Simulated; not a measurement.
# Simulated STM of Rh(111)-(2x2)-Mn surface alloy, part 2 of 4

What would an STM show on Rh(111)-(2x2)-Mn surface alloy at several biases?

Plane-wave DFT, PBEsol, built-in PAW (the session's first sound run).

So far, work function, upper face (eV): step 2 (relaxation) 5.10.

### Step 3. Band densities for the images

This step: plane-wave DFT, PBEsol, built-in PAW; Tersoff-Hamann images.

In the Tersoff-Hamann model the current follows the density of the states between the Fermi level and the bias, at the tip's place. That density is a faint tail, so the mesh is dense, empty bands are added and converged tightly, and narrow windows give the spectrum.

File input.yaml:

```yaml
crystal:
  lattice:
    - [5.374011537, 0.0, 0.0]
    - [2.6870057685, 4.6540305113, 0.0]
    - [0.0, 0.0, 23.8817930688]
  atoms:
    - { symbol: Rh, position: [0.0, 0.0, 0.3559196739] }
    - { symbol: Rh, position: [0.0, 0.5, 0.3559196739] }
    - { symbol: Rh, position: [0.5, 0.0, 0.3559196739] }
    - { symbol: Rh, position: [0.5, 0.5, 0.3559196739] }
    - { symbol: Rh, position: [0.1666666667, 0.1666666667, 0.4477859343] }
    - { symbol: Rh, position: [0.1666666667, 0.6666666667, 0.4477859343] }
    - { symbol: Rh, position: [0.6666666667, 0.1666666667, 0.4477859343] }
    - { symbol: Rh, position: [0.6666666667, 0.6666666667, 0.4477859343] }
    - { symbol: Rh, position: [0.3338092552, 0.3338092552, 0.5378198948] }
    - { symbol: Rh, position: [0.3338092552, 0.8323814896, 0.5378198948] }
    - { symbol: Rh, position: [0.8323814896, 0.3338092552, 0.5378198948] }
    - { symbol: Rh, position: [0.8333333333, 0.8333333333, 0.5379902402] }
    - { symbol: Rh, position: [-0.0008800461, -0.0008800461, 0.6272314539] }
    - { symbol: Rh, position: [-0.0008800461, 0.5017600922, 0.6272314539] }
    - { symbol: Rh, position: [0.5017600922, -0.0008800461, 0.6272314539] }
    - { symbol: Mn, position: [0.5, 0.5, 0.6286719934], spin: 3.5 }
magnetization:
  spin_polarized: true
kpoints:
  mp_grid: { grid: [12, 12, 1] }
hamiltonian:
  xc: pbesol
scf:
  occupations: { method: fermi_dirac, width: 0.05 }
  convergence: { dr2_threshold: 1.0e-09 }
  n_extra_bands: 31
efield:
  axis: 3
  dipole_correction: true
  ramp_position: 0.97
  ramp_width: 0.06
output:
  band_densities:
    - { e_range: [-0.1, 0] }
    - { e_range: [-0.5, 0] }
    - { e_range: [-1.0, 0] }
    - { e_range: [0, 0.1] }
    - { e_range: [0, 0.5] }
    - { e_range: [0, 1.0] }
    - { e_range: [-2.0, -1.8] }
    - { e_range: [-1.8, -1.6] }
    - { e_range: [-1.6, -1.4] }
    - { e_range: [-1.4, -1.2] }
    - { e_range: [-1.2, -1.0] }
    - { e_range: [-1.0, -0.8] }
    - { e_range: [-0.8, -0.6] }
    - { e_range: [-0.6, -0.4] }
    - { e_range: [-0.4, -0.2] }
    - { e_range: [-0.2, 0.0] }
    - { e_range: [0.0, 0.2] }
    - { e_range: [0.2, 0.4] }
    - { e_range: [0.4, 0.6] }
    - { e_range: [0.6, 0.8] }
    - { e_range: [0.8, 1.0] }
    - { e_range: [1.0, 1.2] }
    - { e_range: [1.2, 1.4] }
    - { e_range: [1.4, 1.6] }
    - { e_range: [1.6, 1.8] }
    - { e_range: [1.8, 2.0] }
  band_residual_tolerance: 0.0001
  dos: { projected: true, e_range: [-5, 4] }
  write_potential: true
  write_density: true
  volumetric_format: npy
```

The run is started by

```bash
$ dft run input.yaml --threads 4 --pin off --max-ram 12288MiB --backend cpu --events-out ev --progress --plain --runs-dir out
```

Numbers of over 12 decimals in the logs are rounded to 6 here.

The log of the run:

```text
[...]
Crystal: 16 atoms, lattice volume = 597.303 Å³
Basis set: ecut = 420 eV, 11581 PW (Γ)
Bands: 166, of which v1, the nominal top of the filled ones, is band 135 counted from 1 (134 counted from 0)
Symmetry: 6 space group operations
k-points: 19 of 144 (time reversal used)
[...]
Starting moments: Σ|m| = 3.5 μB on 1 of 16 sites
[...]
SCF iter   1: F=—  HF=-98951.204659 eV  |F-HF|=—  |Δ(HF+E_count)|=         —  Δρ=3.72e-2 (↑3.72e-2 ↓3.62e-2)  dr2=3.87e1  dr2_m=9.02e-2  M=3.154 μB ∫|m|=4.035 μB  β_m=1.00  ethr=3.10e-3  p=-0.000 e·Å  D=-3.45e-7 V/Å  ΔV_dip=0.00 eV  dr2_dipole=2.65e0  V_vac-E_F(+/−)=5.90/5.90 eV  ⟨swp⟩=8.2  Hψ=27933  notcnv=0  defer=32
[...]
SCF iter  19: F=-98942.676395 eV  HF=-98942.676395 eV  |F-HF|=4.37e-10  |Δ(HF+E_count)|=  6.40e-10  Δρ=3.26e-7 (↑3.00e-7 ↓3.26e-7)  dr2=8.84e-10  dr2_m=4.00e-10  M=2.750 μB ∫|m|=4.926 μB  ethr=1.00e-12  p=0.029 e·Å  D=8.90e-3 V/Å  ΔV_dip=-0.21 eV  dr2_dipole=9.11e-12  V_vac-E_F(+/−)=5.09/5.31 eV  ⟨swp⟩=15.8  Hψ=29778  notcnv=0
SCF 1 converged in 19 iterations: F = -98942.676395 eV  dr2 = 8.84e-10
[...]
NSCF: frozen V_eff on 19 k-points
efield: sawtooth ramp at fractional position 0.9700 (kept from the solve that this one continues, or follows in the run), width 0.0600; the density the first Hamiltonian is built on has a dipole p = 0.029 e·Å; the dipole correction subtracts the counter field D = 8.90e-3 V/Å, which shifts the + side's vacuum level by -0.21 eV against the − side's; the planar-averaged density in the ramp window peaks in size at 5.0e-6 e/Å³
SCF converged after 19 iterations
Magnetization: 2.7503 μB (136.3751 up, 133.6249 down)
Absolute magnetization: 4.9169 μB (∫|ρ↑−ρ↓|, with the PAW one-centre terms)
[...]
Per-site moments (μB) at R_I (Å): [(-0.00577169, 1.108390), (-0.00577169, 1.108390), (-0.00577169, 1.108390), (-0.076548, 1.108390), (-0.159695, 1.094772), (-0.037328, 1.093168), (-0.037328, 1.093168), (-0.037328, 1.093168), (-0.076931, 1.090268), (-0.076931, 1.090268), (-0.076931, 1.090268), (-0.059214, 1.085393), (-0.096409, 1.085393), (-0.096409, 1.085393), (-0.096409, 1.085393), (3.540279, 1.099186)]
Free energy (F): -98942.676395 eV
[...]
Internal energy: -98942.468761 eV  (E = F + TS)
E sigma→0 (E₀):  -98942.572578 eV
Entropy (-TS):   -0.207634 eV (-12.977 meV/atom)
Fermi energy:    4.778208 eV
Dipole field:    D = 0.008902 V/Å  (p = 0.029384 e·Å, saw-weighted, corrected)
Work function:   Φ+ = 5.0930 eV   Φ− = 5.3056 eV
[...]
--- Band table (eV; the first three rows and the last of 38) ---
  k-point 0 ↑: bands = [... 131 lower, 5.1275, 5.1275, 5.2304, 5.2304, 5.2379, 5.3205, 5.3205, 5.3780, ... 27 higher]
  k-point 1 ↑: bands = [... 131 lower, 5.0882, 5.1000, 5.1428, 5.1762, 5.2012, 5.2545, 5.2807, 5.2955, ... 27 higher]
  k-point 2 ↑: bands = [... 131 lower, 4.9067, 4.9284, 5.0048, 5.0088, 5.0707, 5.1404, 5.1559, 5.1593, ... 27 higher]
  k-point 18 ↓: bands = [... 131 lower, 4.5566, 4.6261, 4.6355, 4.6565, 4.7584, 4.8143, 4.8873, 4.9748, ... 27 higher]
--- Band densities, each state counted as filled ---
  window                                       electrons  max residual (eV)  cut levels
  e_range: [-0.1, 0]                 1.250000 + 1.229167             2.1e-6           0
  e_range: [-0.5, 0]                 5.458333 + 5.951389             2.1e-6           0
  e_range: [-1, 0]                 12.444444 + 12.270833             2.1e-6           0
  e_range: [0, 0.1]                  1.548611 + 0.888889             2.5e-6           0
  e_range: [0, 0.5]                  7.638889 + 6.618056             1.4e-5           0
  e_range: [0, 1]                  12.493056 + 10.604167             4.9e-5           0
  e_range: [-2, -1.8]                1.958333 + 2.305556             1.9e-6           0
  e_range: [-1.8, -1.6]              2.840278 + 2.631944             1.9e-6           0
  e_range: [-1.6, -1.4]              2.875000 + 2.631944             1.5e-6           0
  e_range: [-1.4, -1.2]              1.993056 + 2.145833             1.7e-6           0
  e_range: [-1.2, -1]                2.083333 + 2.097222             2.0e-6           0
  e_range: [-1, -0.8]                2.826389 + 2.611111             2.0e-6           0
  e_range: [-0.8, -0.6]              2.527778 + 2.506944             2.0e-6           0
  e_range: [-0.6, -0.4]              2.756944 + 2.625000             2.1e-6           0
  e_range: [-0.4, -0.2]              2.229167 + 1.993056             2.1e-6           0
  e_range: [-0.2, 0]                 2.104167 + 2.534722             2.1e-6           0
  e_range: [0, 0.2]                  2.729167 + 2.500000             5.1e-6           0
  e_range: [0.2, 0.4]                3.097222 + 2.743056             5.7e-6           0
  e_range: [0.4, 0.6]                3.125000 + 2.333333             2.4e-5           0
  e_range: [0.6, 0.8]                2.159722 + 1.729167             3.0e-5           0
  e_range: [0.8, 1]                  1.381944 + 1.298611             4.9e-5           0
  e_range: [1, 1.2]                  0.270833 + 1.111111             5.0e-5           0
  e_range: [1.2, 1.4]                0.465278 + 1.104167             4.2e-5           0
  e_range: [1.4, 1.6]                0.500000 + 1.243056             1.7e-5           0
  e_range: [1.6, 1.8]                0.631944 + 1.430556             3.5e-5           0
  e_range: [1.8, 2]                  0.388889 + 0.861111             5.6e-6           0
```

Elapsed: 8.3 min, on 4 threads of Intel Xeon Platinum 8259CL at 2.50GHz (Skylake/Cascade Lake), shared host; peak memory 4.8 GiB.

This step gave:

- energy at zero smearing: -98942.5726 eV
- total moment: 2.750 μB
- work function, upper face: 5.093 eV
- work function, lower face: 5.306 eV
- dipole along the normal: 0.02938 e·Å
- decay constant at -0.1 V: 1.239 Å⁻¹
- decay constant at -0.5 V: 1.226 Å⁻¹
- decay constant at -1 V: 1.251 Å⁻¹
- decay constant at +0.1 V: 1.173 Å⁻¹
- decay constant at +0.5 V: 1.156 Å⁻¹
- decay constant at +1 V: 1.130 Å⁻¹
- step between the vacuum levels: -0.2126 eV

Tip height over the top atom over a1 and a2. Constant current at the density 1.868e-04 e/Å^3, sample bias +0.1 V.

Ten even steps from '_' (2.32 Å) to '@' (2.63 Å):
```
@@@@##**==--==**##@@@@@@@@@@@@@@@@@@
@@@@##**==----==**##@@@@@@@@@@@@@@@@
@@%%##**==::::::==**##%%@@@@@@@@@@@@
@@%%##++==::....::==++##%%@@@@@@@@@@
@@%%**++--::______::--++**%%@@@@@@@@
@@%%**++--..________..--++**%%@@@@@@
@@%%##++--..__________..--++##%%@@@@
@@@@##++--..____________..--++##@@@@
@@@@##**==::______________::==**##@@
%%%%##**==::________________::==**##
######**==::..______________..::==**
++****++==--::..____________..::--==
==++++++==----::::::......::::::----
====================--------========
++++======++++******++++++++++******
##**++====++**##########****########
%%##**++==++**##%%@@@@%%%%%%%%%%@@@@
@@%%##++====++##%%@@@@@@@@@@@@@@@@@@
```
Columns: a1 from 0 to 0.944; rows upwards: a2 from 0 to 0.944.

Tip height over the top atom over a1 and a2. Constant current at the density 2.801e-05 e/Å^3, sample bias +0.5 V, tip polarisation 0.4 along the up spin.

Ten even steps from '0' (3.89 Å) to '9' (4.04 Å):
```
999887889999988899
998877778899988889
888766666788888888
887765445677888888
887654333456788888
887653222235678899
987653211123567899
998753210012357899
998764210001246789
999865321001235689
999876432111234678
899887643222234678
888887765433345677
888888876655556678
888888888776667788
998888999887777889
999888999998888899
999888899999888899
```
Columns: a1 from 0 to 0.944; rows upwards: a2 from 0 to 0.944.

Tip height over the top atom over a1 and a2. Constant current at the density 1.580e-03 e/Å^3, sample bias +1 V.

Ten even steps from '_' (2.28 Å) to '@' (2.62 Å):
```
@@@@%%##**++**##%%@@@@@@%%******%%@@
%%@@%%##**++++**##%%@@%%%%********%%
##%%%%##**++==++**##%%%%##****++****
**##****++==----==++****##**********
******++==--::::::--==++************
####**++==--::....::--==++**####%%%%
%%%%**++==::....__....::==++**%%%%@@
@@@@%%**==--..________..--==**%%@@@@
@@@@%%##++--::..______..::--++##%%@@
@@@@%%##**==::..________..::==**##%%
%%%%%%##**++--::....__....::--++**##
########**++==--::::....::::--==++**
**********++++++==----::----==++++++
**++++++++********++========++******
##**++++++**########**++++++**######
%%##**++++**##%%%%%%%%********%%%%%%
@@%%##**++**##%%@@@@@@%%##**##%%@@@@
@@@@%%##****##%%@@@@@@%%##****##%%@@
```
Columns: a1 from 0 to 0.944; rows upwards: a2 from 0 to 0.944.

Tip height over the top atom over a1 and a2. Constant current at the density 1.541e-03 e/Å^3, sample bias +1 V, tip polarisation 0.4 along the up spin.

Values in Å, 12 rows by 16 columns, each cell a mean:
```
2.60 2.60 2.57 2.52 2.48 2.48 2.52 2.57 2.60 2.60 2.58 2.54 2.50 2.50 2.53 2.58
2.56 2.57 2.55 2.52 2.47 2.45 2.46 2.50 2.55 2.57 2.56 2.53 2.50 2.48 2.49 2.52
2.51 2.51 2.50 2.48 2.44 2.41 2.40 2.42 2.46 2.49 2.51 2.51 2.50 2.50 2.50 2.50
2.53 2.51 2.48 2.45 2.42 2.39 2.37 2.37 2.39 2.42 2.45 2.48 2.51 2.53 2.54 2.54
2.59 2.56 2.51 2.46 2.41 2.38 2.35 2.34 2.35 2.36 2.40 2.44 2.49 2.54 2.58 2.60
2.62 2.60 2.55 2.49 2.43 2.38 2.35 2.34 2.34 2.34 2.36 2.40 2.46 2.52 2.57 2.61
2.60 2.60 2.57 2.52 2.46 2.41 2.37 2.35 2.34 2.34 2.35 2.37 2.41 2.46 2.52 2.57
2.54 2.55 2.54 2.52 2.48 2.44 2.40 2.38 2.36 2.36 2.36 2.38 2.40 2.43 2.47 2.51
2.49 2.49 2.49 2.49 2.48 2.48 2.47 2.45 2.43 2.41 2.41 2.42 2.44 2.46 2.47 2.48
2.51 2.48 2.47 2.47 2.48 2.51 2.53 2.53 2.51 2.48 2.46 2.46 2.48 2.51 2.53 2.53
2.58 2.54 2.50 2.48 2.49 2.53 2.57 2.59 2.59 2.56 2.52 2.50 2.51 2.54 2.58 2.59
2.62 2.59 2.55 2.50 2.49 2.52 2.57 2.60 2.62 2.60 2.56 2.52 2.51 2.54 2.58 2.61
```
Columns: a1 from 0 to 0.944; rows upwards: a2 from 0 to 0.944.

Density over a1 and a2. Constant height 4 Å over the top atom, sample bias +0.5 V, tip polarisation 0.4 along the up spin.

Ten even steps from '0' (2.20 × 1e-5 e/Å³) to '9' (3.10 × 1e-5 e/Å³):
```
999877789999888889
998776677899888888
888765556788888888
877654444567788888
876543323345678888
876543211234567888
987543110113457899
998643100001346899
998753210001235789
999764310000134679
999875421101124578
888876543211234567
788877654333334567
788887776544445677
888788887765556778
988888899887667889
998888899998777899
999877899999888899
```
Columns: a1 from 0 to 0.944; rows upwards: a2 from 0 to 0.944.

Local density of states 4 A over the top atom against energy, zero at the Fermi level; values in e/(Å³ eV):

| energy (eV) | mean over the cell | over Mn (atom 16) | over Rh (atom 13) |
| --- | --- | --- | --- |
| -1.90 | 8.4e-6 | 9.7e-6 | 7.5e-6 |
| -1.70 | 1.3e-5 | 1.7e-5 | 1.2e-5 |
| -1.50 | 1.5e-5 | 1.4e-5 | 1.5e-5 |
| -1.30 | 1.8e-5 | 1.8e-5 | 1.7e-5 |
| -1.10 | 2.0e-5 | 2.3e-5 | 1.9e-5 |
| -0.90 | 3.3e-5 | 3.5e-5 | 3.2e-5 |
| -0.70 | 3.3e-5 | 2.9e-5 | 3.5e-5 |
| -0.50 | 3.7e-5 | 3.3e-5 | 4.0e-5 |
| -0.30 | 3.7e-5 | 3.2e-5 | 4.0e-5 |
| -0.10 | 4.1e-5 | 2.8e-5 | 4.7e-5 |
| -0.05 | 3.5e-5 | 2.2e-5 | 4.0e-5 |
| 0.05 | 5.8e-5 | 4.5e-5 | 6.4e-5 |
| 0.10 | 5.5e-5 | 4.0e-5 | 6.2e-5 |
| 0.30 | 5.6e-5 | 4.1e-5 | 6.4e-5 |
| 0.50 | 4.7e-5 | 4.2e-5 | 5.0e-5 |
| 0.70 | 4.6e-5 | 3.6e-5 | 5.1e-5 |
| 0.90 | 7.9e-5 | 6.4e-5 | 8.5e-5 |
| 1.10 | 7.5e-5 | 5.6e-5 | 8.2e-5 |
| 1.30 | 8.3e-5 | 8.8e-5 | 8.3e-5 |
| 1.50 | 7.2e-5 | 8.9e-5 | 6.8e-5 |
| 1.70 | 5.9e-5 | 9.2e-5 | 5.0e-5 |
| 1.90 | 1.6e-4 | 2.1e-4 | 1.4e-4 |

The spin polarisation of the vacuum states at 4 A by energy, zero at the Fermi level:

| energy (eV) | mean over the cell | over Mn (atom 16) | over Rh (atom 13) |
| --- | --- | --- | --- |
| -1.90 | 0.227 | 0.505 | 0.131 |
| -1.70 | 0.191 | 0.568 | 0.0288 |
| -1.50 | 0.426 | 0.664 | 0.357 |
| -1.30 | 0.216 | 0.465 | 0.151 |
| -1.10 | -0.0391 | 0.257 | -0.149 |
| -0.90 | -0.168 | 0.0456 | -0.241 |
| -0.70 | 0.00218 | 0.129 | -0.0225 |
| -0.50 | -0.0724 | -0.0841 | -0.0600 |
| -0.30 | 0.124 | 0.199 | 0.110 |
| -0.10 | -0.395 | -0.273 | -0.399 |
| -0.05 | -0.0914 | 0.213 | -0.125 |
| 0.05 | 0.0697 | 0.116 | 0.0637 |
| 0.10 | -0.176 | -0.130 | -0.177 |
| 0.30 | -0.0661 | 0.0245 | -0.0810 |
| 0.50 | 0.0358 | 0.204 | -0.00551 |
| 0.70 | -0.0436 | 0.0808 | -0.0720 |
| 0.90 | -0.0419 | 0.181 | -0.0927 |
| 1.10 | -0.494 | -0.318 | -0.534 |
| 1.30 | 0.464 | 0.374 | 0.495 |
| 1.50 | 0.175 | -0.00533 | 0.227 |
| 1.70 | 0.0183 | -0.405 | 0.285 |
| 1.90 | 0.183 | -0.0551 | 0.294 |

States from -0.1 to 0 eV. Planar mean of the window's density against height over the top atom:

| height over the top atom (Å) | planar mean of the window's density (e/Å³) |
| --- | --- |
| 1.50 | 0.00140 |
| 1.75 | 8.1e-4 |
| 2.00 | 4.5e-4 |
| 2.25 | 2.5e-4 |
| 2.50 | 1.4e-4 |
| 2.75 | 7.5e-5 |
| 3.00 | 4.1e-5 |
| 3.25 | 2.2e-5 |
| 3.50 | 1.2e-5 |
| 3.75 | 6.4e-6 |
| 4.00 | 3.5e-6 |
| 4.25 | 1.9e-6 |
| 4.50 | 1.0e-6 |
| 4.75 | 5.3e-7 |
| 5.00 | 2.9e-7 |
| 5.25 | 1.5e-7 |
| 5.50 | 8.3e-8 |
| 5.75 | 4.4e-8 |
| 6.00 | 2.4e-8 |
| 6.25 | 1.3e-8 |
| 6.50 | 7.0e-9 |
| 6.75 | 3.8e-9 |
| 7.00 | 2.0e-9 |

Projected DOS per atom over height of the atomic layer and energy from the Fermi level. Layers: Rh4 Rh4 Rh4 MnRh3 from below.

Values in states/eV, 22 rows by 4 columns, each cell a mean:
```
0.20 0.19 0.19 0.22
0.19 0.19 0.18 0.19
0.22 0.19 0.20 0.27
0.25 0.23 0.23 0.34
0.22 0.19 0.21 0.56
0.30 0.23 0.28 1.13
0.27 0.25 0.32 0.98
0.86 0.71 0.77 0.82
1.54 1.88 1.74 1.26
1.90 1.65 1.46 1.45
1.81 1.18 1.19 1.49
2.11 1.34 1.30 1.83
1.54 1.05 1.15 1.47
1.99 1.39 1.44 1.91
1.84 0.97 0.95 1.97
2.22 1.33 1.29 2.26
2.11 2.19 2.20 2.15
1.39 1.58 1.50 1.29
0.99 1.21 1.13 0.87
1.21 1.31 1.33 1.22
1.46 1.33 1.41 1.34
1.18 1.31 1.31 0.86
```
Columns: height of the atomic layer (Å) from 8.5 to 15.0; rows upwards: energy from the Fermi level (eV) from -4.97 to 3.92.

Site moment by atom:

| atom | site moment (μB) |
| --- | --- |
| Rh1 | -0.01 |
| Rh2 | -0.01 |
| Rh3 | -0.01 |
| Rh4 | -0.08 |
| Rh5 | -0.16 |
| Rh6 | -0.04 |
| Rh7 | -0.04 |
| Rh8 | -0.04 |
| Rh9 | -0.08 |
| Rh10 | -0.08 |
| Rh11 | -0.08 |
| Rh12 | -0.06 |
| Rh13 | -0.10 |
| Rh14 | -0.10 |
| Rh15 | -0.10 |
| Mn16 | 3.54 |

Spin density in the ca plane at fractional y = 0.500, with atoms of Rh and Mn within 0.2 Å of it.

Ten even steps from '0' (-0.1 e/Å³) to '9' (5.6 e/Å³), each cell a mean:
```
00000000000000000000000000000000000000000000
00000000000000000000000000000000000000000000
00000000000000000000000000000000000000000000
00000000000000000000000000000000000000000000
00000000000000000000000000000000000000000000
00000000000000000000023200000000000000000000
00000000000000000000159510000000000000000000
00000000000000000000036310000000000000000000
00000000000000000000001100000000000000000000
00000000000000000000000000000000000000000000
00000000000000000000000000000000000000000000
00000000000000000000000000000000000000000000
00000000000000000000000000000000000000000000
00000000000000000000000000000000000000000000
```
Columns run along c (16.0 Å, from fractional 0.29 to 0.96 of the cell), rows up along a (5.4 Å). Atoms in or near the plane, at fractional coordinates: Rh at (0.36, 0.00), Rh at (0.36, 0.50), Rh at (0.63, 0.00), Mn at (0.63, 0.50).

Band density in the ca plane at fractional y = 0.500, with atoms of Rh and Mn within 0.2 Å of it.

Ten steps, logarithmic in the rise over the least value, from '0' (0.00 Å⁻³) to '9' (0.19 Å⁻³), each cell a mean:
```
24687863001100011103677764210000000000000000
13455642122211133311356542100000000000000000
11222211244321245421123321100000000000000000
11122211245432244431112211000000000000000000
13455531234321233321133321000000000000000000
24687863112210121111357532100000000000000000
35899974101100010011479742100000000000000000
35798974011100011111368742100000000000000000
23566652123211132221245421000000000000000000
12233321244431244421112211000000000000000000
11112111245431245421112221100000000000000000
12344431134321234311244432100000000000000000
23577752012110122102566653210000000000000000
24688863001000011003688864210000000000000000
```
Columns run along c (16.0 Å, from fractional 0.29 to 0.96 of the cell), rows up along a (5.4 Å). Atoms in or near the plane, at fractional coordinates: Rh at (0.36, 0.00), Rh at (0.36, 0.50), Rh at (0.63, 0.00), Mn at (0.63, 0.50).

Band density in the ca plane at fractional y = 0.500, with atoms of Rh and Mn within 0.2 Å of it.

Ten steps, logarithmic in the rise over the least value, from '0' (0.00 Å⁻³) to '9' (0.57 Å⁻³), each cell a mean:
```
35788974112110122114788875310000000000000000
23567652133321234322467653210000000000000000
12333321355532355531234432110000000000000000
12233221356532356542122222100000000000000000
23455542245432344432234322100000000000000000
24788863123221122222367642100000000000000000
35899984111110011112489853100000000000000000
35799974112210122212478742100000000000000000
24677752133321233322245432100000000000000000
12344321355532355532222221100000000000000000
12233221356532356532123322100000000000000000
23455542245432345422356543210000000000000000
24688863123221123213678764210000000000000000
35799974111110011114799975310000000000000000
```
Columns run along c (16.0 Å, from fractional 0.29 to 0.96 of the cell), rows up along a (5.4 Å). Atoms in or near the plane, at fractional coordinates: Rh at (0.36, 0.00), Rh at (0.36, 0.50), Rh at (0.63, 0.00), Mn at (0.63, 0.50).

By hand: a state at energy E under a flat barrier decays with κ = 0.512 √(barrier in eV) Å⁻¹. For the window at +0.1 V the mean barrier is 5.09 − (+0.05) = 5.04 eV, so κ = 1.15 Å⁻¹ for states at the zone centre; the fit gives 1.17 Å⁻¹. It is larger, as for states with momentum along the surface, which decay faster.

Over the biases and setpoints the corrugation runs from 0.099 to 0.41 Å.

[end of part 2 of 4]

[Logs are printed without paths, hosts, clocks, repeated set-up lines and the standing remarks that a program may print on its own settings, such as how far it seeks lower states.]

[Hosts, paths, dates, database ids (printed as entryN), source tags and the programs' standing remarks are cut or masked in the printed files.]
